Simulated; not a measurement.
# Minibands of MoSe2/WSe2 superlattices, part 6 of 6

Aim: gap, minibands and decay constants of MoSe2/WSe2 superlattices of several periods. The crystals are MoSe2 3R layers and WSe2 3R layers, on a common net of side 3.3 Å (+0.0 % and +0.0 % against typed lattice constants near PBE's). Layer spacings come from each crystal relaxed along the normal on that net, and the joins take the mean spacing. The stacks are then relaxed. The first steps treat the bulk crystals alone.

PBE+D3(BJ) DFT, plane waves, PAW files (the session's first sound run).

So far, gap on path (eV): step 3 (band edges, crystal MoSe2 3R layers) 0.727; step 10 (band edges of the superlattice, atomic layers of each crystal 6×6) 0.773; step 13 (band edges of the superlattice, atomic layers of each crystal 9×9) 0.748; step 16 (band edges of the superlattice, atomic layers of each crystal 12×12) 0.725; step 19 (band edges of the superlattice, atomic layers of each crystal 15×15) 0.708.

The structure was built from a prototype and need not be the compound's stable phase.

## Step 21: A repeat with changed settings

This step: PBE DFT, plane waves, PAW files; complex bands by layer matching along the plane's normal; changed: output.transmission.e_range = [-0.5, 0.5], output.transmission.de = 0.05.

This run repeats an earlier one, its twin (the minibands run), with one setting changed (output.transmission.e_range; files written aside). It is meant to test what the energy window and step decide.

Input file input.yaml:

```yaml
crystal:
  lattice:
    - [3.3, 0.0, 0.0]
    - [-1.65, 2.8578838325, 0.0]
    - [-1.65, 0.9526279442, 63.3616932708]
  atoms:
    - { symbol: Se, position: [0.3333333333, 0.6666666667, 0.0] }
    - { symbol: Mo, position: [0.0087514513, -0.0087514513, 0.0262543539] }
    - { symbol: Se, position: [0.3508481101, 0.6491518899, 0.0525443304] }
    - { symbol: Se, position: [0.0331943772, -0.0331943772, 0.0995831317] }
    - { symbol: Mo, position: [0.7086124952, 0.2913875048, 0.1258374856] }
    - { symbol: Se, position: [0.050709154, -0.050709154, 0.152127462] }
    - { symbol: Se, position: [0.7330554211, 0.2669445789, 0.1991662633] }
    - { symbol: Mo, position: [0.4084735391, 0.5915264609, 0.2254206172] }
    - { symbol: Se, position: [0.7505701979, 0.2494298021, 0.2517105937] }
    - { symbol: Se, position: [0.432916465, 0.567083535, 0.298749395] }
    - { symbol: Mo, position: [0.108334583, -0.108334583, 0.3250037489] }
    - { symbol: Se, position: [0.4504312418, 0.5495687582, 0.3512937254] }
    - { symbol: Se, position: [0.1327775089, -0.1327775089, 0.3983325267] }
    - { symbol: Mo, position: [0.8081956268, 0.1918043732, 0.4245868805] }
    - { symbol: Se, position: [0.1502922857, -0.1502922857, 0.450876857] }
    - { symbol: Se, position: [0.8327208837, 0.1672791163, 0.4981626512] }
    - { symbol: W, position: [0.5081964403, 0.4918035597, 0.5245893208] }
    - { symbol: Se, position: [0.8503489108, 0.1496510892, 0.5510467325] }
    - { symbol: Se, position: [0.5328598398, 0.4671401602, 0.5985795195] }
    - { symbol: W, position: [0.2083353964, -0.2083353964, 0.6250061891] }
    - { symbol: Se, position: [0.5504878669, 0.4495121331, 0.6514636008] }
    - { symbol: Se, position: [0.232998796, -0.232998796, 0.6989963879] }
    - { symbol: W, position: [0.9084743525, 0.0915256475, 0.7254230575] }
    - { symbol: Se, position: [0.2506268231, -0.2506268231, 0.7518804692] }
    - { symbol: Se, position: [0.9331377521, 0.0668622479, 0.7994132562] }
    - { symbol: W, position: [0.6086133086, 0.3913866914, 0.8258399258] }
    - { symbol: Se, position: [0.9507657792, 0.0492342208, 0.8522973375] }
    - { symbol: Se, position: [0.6332767082, 0.3667232918, 0.8998301245] }
    - { symbol: W, position: [0.3087522647, -0.3087522647, 0.9262567941] }
    - { symbol: Se, position: [0.6509047353, 0.3490952647, 0.9527142058] }
kpoints:
  mp_grid: { grid: [8, 8, 2] }
scf:
  occupations: { method: fixed }
  max_iter: 120
hamiltonian:
  xc: pbe
output:
  eigenvalues: true
  transmission:
    leads: [[0, 0]]
    kpoints: [[0.0, 0.0], [0.5, 0.0]]
    e_range: [-0.5, 0.5]
    de: 0.05
```

Launch:

```
> dft run input.yaml --threads 8 --pin off --max-ram 20480MiB --backend cpu --events-out ev --progress --plain --runs-dir out
```

Numbers of over 12 decimals in the logs are rounded to 6 here.

Output:

```text
[...]
Crystal: 30 atoms, lattice volume = 597.565 Å³
Basis set: ecut = 420 eV, 11863 PW (Γ)
Bands: 276, of which v1, the nominal top of the filled ones, is band 230 counted from 1 (229 counted from 0)
Symmetry: 2 space group operations
k-points: 42 of 128 (time reversal used)
[...]
SCF iter   1: F=—  HF=-186103.613839 eV  |F-HF|=—  |Δ(HF+E_count)|=         —  Δρ=4.73e-3  dr2=1.04e-1  ethr=1.77e-3  ⟨swp⟩=4.8  Hψ=34782  notcnv=0  defer=1727
[...]
SCF iter   9: F=-186103.668031 eV  HF=-186103.668031 eV  |F-HF|=4.16e-8  |Δ(HF+E_count)|=   4.66e-8  Δρ=2.88e-6  dr2=5.72e-8  ethr=2.17e-11  ⟨swp⟩=8.6  Hψ=52605  notcnv=0
SCF 1 converged in 9 iterations: F = -186103.668031 eV  dr2 = 5.72e-8
[...]
transmission: 91 of 182 steps passed
transmission: 182 of 182 steps passed
SCF converged after 9 iterations
Free energy (F): -186103.668031 eV
[...]
Internal energy: -186103.668031 eV  (E = F + TS)
E sigma→0 (E₀):  -186103.668031 eV
Fermi energy:    13.101095 eV
[...]
--- Band table (eV; the first three rows and the last of 42) ---
  k-point 0: bands = [... 226 lower, 12.9691, 13.0312, 13.0609, 13.1011, 15.2987, 15.2987, 15.3219, 15.3219, ... 42 higher]
  k-point 1: bands = [... 226 lower, 13.0049, 13.0161, 13.0633, 13.1010, 15.2987, 15.2987, 15.3219, 15.3219, ... 42 higher]
  k-point 2: bands = [... 226 lower, 12.6197, 12.6338, 12.6675, 12.6906, 14.8562, 14.8881, 14.9198, 14.9473, ... 42 higher]
  k-point 41: bands = [... 226 lower, 11.8882, 11.8919, 11.9532, 11.9969, 14.4260, 14.4390, 14.4532, 14.4696, ... 42 higher]
--- Transmission ---
  basis      : 85 plane waves across, 91 finite elements along
  points     : 2, as listed
[...]
channels       : 0.000000e0 a spin
[...]
```

It took 2.7 min on 8 threads of Arm Neoverse V2, shared host; peak memory 8.9 GiB.

Lower lead, k parallel (0, 0); values up to 0.2844 1/Å, a degenerate pair printed once or twice; energies at which all values exceed this have no row. Im kz of the slowest decaying states against energy, zero at the highest filled level on the SCF mesh:

```
energy (eV)  Im kz of the slowest decaying states (Å⁻¹)
     -0.500                                           -
     -0.450                                           -
     -0.400                                     0.00571
     -0.350                                           -
     -0.300                                           -
     -0.250                                           -
     -0.200                                     0.00627
     -0.150                                           -
     -0.100                                           -
     -0.050                                      0.0342
      0.000                                      0.0117
      0.050                                       0.177
      0.100                                       0.240
```

Lower lead, k parallel (0, 0). Table of Re kz of states that move upwards, channel 1 by energy, zero at the highest filled level on the SCF mesh:

```
energy (eV)  Re kz of states that move upwards, channel 1 (Å⁻¹)
     -0.500                                              0.0172
     -0.450                                              0.0366
     -0.400                                                   -
     -0.350                                             -0.0255
     -0.300                                            -0.00213
     -0.250                                              0.0241
     -0.200                                                   -
     -0.150                                            -0.00995
     -0.100                                              0.0398
     -0.050                                                   -
      0.000                                                   -
      0.050                                                   -
      0.100                                                   -
```

## Step 22: Outcome

```json
{
 "gap, 3+3 layers": "0.793 eV",
 "gap, 6+6 layers": "0.773 eV",
 "gap, 9+9 layers": "0.748 eV",
 "gap, 12+12 layers": "0.725 eV",
 "gap, 15+15 layers": "0.708 eV",
 "least decay at +0.45 eV, listed points, 3+3 layers": "0.182 Å⁻¹",
 "least decay at +0.45 eV, listed points, 6+6 layers": "0.180 Å⁻¹",
 "least decay at +0.40 eV, listed points, 9+9 layers": "0.189 Å⁻¹"
}
```

What this shows: The gap is smallest for 15+15 layers and largest for 3+3, a spread of 0.085 eV (0.708 to 0.793 eV). Both layers differ between these two. A semilocal functional narrows gaps.

[Logs are printed without paths, hosts, clocks, repeated set-up lines and the standing remarks that a program may print on its own settings, such as how far it seeks lower states.]

[Hosts, paths, dates, database ids (printed as entryN), source tags and the programs' standing remarks are cut or masked in the printed files.]
